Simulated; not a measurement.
Records of electronic-structure calculations.

```xyz
10
Lattice="3.920 0.000 0.000 0.000 5.544 0.000 0.000 0.000 23.932" Properties=species:S:1:pos:R:3 subject="Simulated STM of Pt(110)-(2x1)-Ce surface alloy" method="plane-wave DFT, PBE-D3(BJ), built-in PAW; Tersoff-Hamann images (and 1 further level or step)" program="unnamed code" settings_of_one_run="cutoff 420 eV, 16×12×1 k-mesh, Fermi-Dirac occupations, smearing width 0.05 eV, surface Pt(110)-(2x1)-Ce surface alloy, biases (-0.2, -0.7, -1.5, 0.2, 0.7, 1.5) V, heights (2.5, 4) Å" cost="4 runs, 9.8 min in all on 4 threads of Arm Neoverse V2, shared host (the runs of this entry)" notes="This run has no spin polarisation, although Ce can carry a moment. The program’s warnings: xc potential rough in thin density. The in-plane cell was held at the value typed in, not relaxed. The main runs have no spin polarisation; a magnetic state could lie lower and would change these results. Spin-orbit coupling is left out, which matters for the bands of elements this heavy." work_function="2.70 eV" filled_states_sample_bias_minus_0p2_v_setpoint_the_mean_density_at_2p5_a="corrugation 1.2 Å, highest over Pt" filled_states_sample_bias_minus_0p2_v_setpoint_the_mean_density_at_4_a="corrugation 0.46 Å, highest over Pt" filled_states_sample_bias_minus_0p7_v_setpoint_the_mean_density_at_2p5_a="corrugation 1.1 Å, highest over Pt" filled_states_sample_bias_minus_0p7_v_setpoint_the_mean_density_at_4_a="corrugation 0.36 Å, highest over Pt" filled_states_sample_bias_minus_1p5_v_setpoint_the_mean_density_at_2p5_a="corrugation 0.67 Å, highest over Pt" filled_states_sample_bias_minus_1p5_v_setpoint_the_mean_density_at_4_a="corrugation 0.30 Å, highest over Pt" empty_states_sample_bias_plus_0p2_v_setpoint_the_mean_density_at_2p5_a="corrugation 0.56 Å, highest 1.4 Å off the nearest upper atom (Pt)" empty_states_sample_bias_plus_0p2_v_setpoint_the_mean_density_at_4_a="corrugation 0.42 Å, highest over Pt" empty_states_sample_bias_plus_0p7_v_setpoint_the_mean_density_at_2p5_a="corrugation 1.00 Å, highest over Ce" empty_states_sample_bias_plus_0p7_v_setpoint_the_mean_density_at_4_a="corrugation 0.36 Å, highest 1.4 Å off the nearest upper atom (Pt)" empty_states_sample_bias_plus_1p5_v_setpoint_the_mean_density_at_4_a="corrugation 0.46 Å, highest over Ce"
Pt    0.000    0.000    8.500
Pt    0.000    2.772    8.500
Pt    1.960    1.386    9.886
Pt    1.960    4.158    9.886
Pt    0.000    0.000   11.239
Pt    0.000    2.772   11.375
Pt    1.960    1.412   12.844
Pt    1.960    4.132   12.844
Pt    0.000    0.000   13.978
Ce    0.000    2.772   14.412
```

[Logs are printed without paths, hosts, clocks, repeated set-up lines and the standing remarks that a program may print on its own settings, such as how far it seeks lower states.]

[Hosts, paths, dates, database ids (printed as entryN), source tags and the programs' standing remarks are cut or masked in the printed files.]
